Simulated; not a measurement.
# Calculated records

```cif
data_zr2cso
_symmetry_space_group_name_H-M 'P 1'
_symmetry_Int_Tables_number 1
_cell_length_a 3.3404
_cell_length_b 3.3404
_cell_length_c 30.5859
_cell_angle_alpha 90.000
_cell_angle_beta 90.000
_cell_angle_gamma 120.000
_cell_volume 295.56
loop_
_atom_site_label
_atom_site_type_symbol
_atom_site_fract_x
_atom_site_fract_y
_atom_site_fract_z
_atom_site_occupancy
S1 S 0.33333 0.66667 0.29425 1
Zr2 Zr 0.66667 0.33333 0.34705 1
C3 C 0.00000 0.00000 0.38851 1
Zr4 Zr 0.33333 0.66667 0.43564 1
O5 O 0.66667 0.33333 0.46001 1
S6 S 0.33333 0.66667 0.53724 1
Zr7 Zr 0.66667 0.33333 0.58994 1
C8 C 0.00000 0.00000 0.63213 1
Zr9 Zr 0.33333 0.66667 0.67749 1
O10 O 0.66667 0.33333 0.70575 1
_calc_subject 'Zr2COS MXene bilayer (AA) in a perpendicular field'
_calc_method 'plane-wave DFT, LDA, built-in PAW (and 1 further level or step)'
_calc_program 'unnamed code'
_calc_settings_of_one_run 'cutoff 420 eV, 18×18×1 k-mesh, smearing width 0.02585 eV, 2 layers, stack Zr2COS MXene bilayer (AA)'
_calc_cost '8 runs, 6.1 min in all on 4 threads of Intel Xeon Platinum 8488C (Sapphire Rapids), shared host (the runs of this entry)'
_calc_notes 'The program’s warnings: xc potential rough in thin density. There is no gap over 0.03 eV, with or without the field. The main runs have no spin polarisation; a magnetic state could lie lower and would change these results. Spin-orbit coupling is left out. The MXene’s terminations sit over the metal atoms of its far layer; the site over carbon or nitrogen, which some compounds prefer, was not run.'
_calc_gap_without_field 'none'
_calc_work_function_upper_face '4.82 eV'
_calc_step_between_the_vacuum_levels '-1.87 eV'
_calc_equivalent_conductor_thickness_atoms_held '13.8 Å'
```

[Logs are printed without paths, hosts, clocks, repeated set-up lines and the standing remarks that a program may print on its own settings, such as how far it seeks lower states.]

[Hosts, paths, dates, database ids (printed as entryN), source tags and the programs' standing remarks are cut or masked in the printed files.]

[Maps of the electrostatic potential energy from the program leave out the sawtooth potential of an applied field or a dipole correction, so their vacuum need not be flat; planar profiles and work functions include it.]
